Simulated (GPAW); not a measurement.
# 1T-FeClI monolayer: dipole along the normal against field, fitted and tested on a withheld row

System: 1T-FeClI monolayer, 1 I, 1 Fe and 1 Cl in the cell. Cell as run: a = 3.818, b = 3.818, c = 20.976 Å, angles 90.0, 90.0, 120.0°, 3 atoms. From the study “1T-FeClI monolayer in an electric field”.

Method: GPAW, PAW setups; layer in a repeated cell with vacuum, relaxation of atoms and in-plane cell; induced dipole against applied field (GPAW 26.7.0). Settings shared by all rows: cutoff 400 eV. The relaxation of atoms and cell ran in a fully periodic cell without the dipole layer, so the atoms of this polar layer felt a small spurious field. One magnetic start was tried; another order may lie lower. The layer's cell and atoms come from the relaxation; spin-orbit coupling and temperature are left out.

Computed values, one withheld:

```
field (V/Å)  dipole along the normal (e·Å)
       -0.2                        -0.1059
       -0.1                        -0.0731
      -0.05                              ?
          0                        -0.0403
       0.05                        -0.0238
        0.1                        -0.0074
        0.2                         0.0256
        0.3                         0.0585
```

Fit the rows given and predict the dipole along the normal at field = -0.05 V/Å.

**Law.** In a weak field the induced dipole is proportional to the field, so the points should lie on a straight line whose intercept is the permanent dipole. In symbols, p = c0 + c1 F, with dipole along the normal in e·Å.

**Fit.** Least squares on 7 rows: the means are 0.05 for F and -0.0237714 for the value; the sums about the means are Sxx = 0.175 and Sxy = 0.05755. So c1 = Sxy/Sxx = 0.328857 and c0 = -0.0237714 − c1 × 0.05 = -0.040214.

```
field (V/Å)  computed       fit  computed − fit
       -0.2   -0.1059  -0.10599         0.00009
       -0.1   -0.0731  -0.07310         0.00000
          0   -0.0403  -0.04021        -0.00009
       0.05   -0.0238  -0.02377        -0.00003
        0.1   -0.0074  -0.00733        -0.00007
        0.2    0.0256   0.02556         0.00004
        0.3    0.0585   0.05844         0.00006
```

The slope, 0.329 e Å²/V, is the response of the cell; times 14.40 eV Å it is a polarisability volume α of 4.74 Å³. Over the cell's area of 12.62 Å², 4πα/A = 4.71 Å, which in a slab model is d (1 − 1/ε).

**Prediction.** At field = -0.05 V/Å the law predicts -0.05666 e·Å. The computed value is -0.0567 e·Å, within one unit of its last digit of the prediction. The row lies between fitted rows, so this is an interpolation. The miss is of the size of the rounding of the printed values.

Measured cost of this study's runs, whether or not they are used above (GPAW, whole script, PBE, spin-polarised, FeICl, 3 atoms, k-mesh 9×9, cutoff 400 eV): 8 runs, 39 s to 2.2 min each, on 1 thread of Intel Xeon Platinum 8488C (Sapphire Rapids), shared host.

[Logs are printed without paths, hosts, clocks, repeated set-up lines and the standing remarks that a program may print on its own settings, such as how far it seeks lower states.]

[Hosts, paths, dates, database ids (printed as entryN), source tags and the programs' standing remarks are cut or masked in the printed files.]
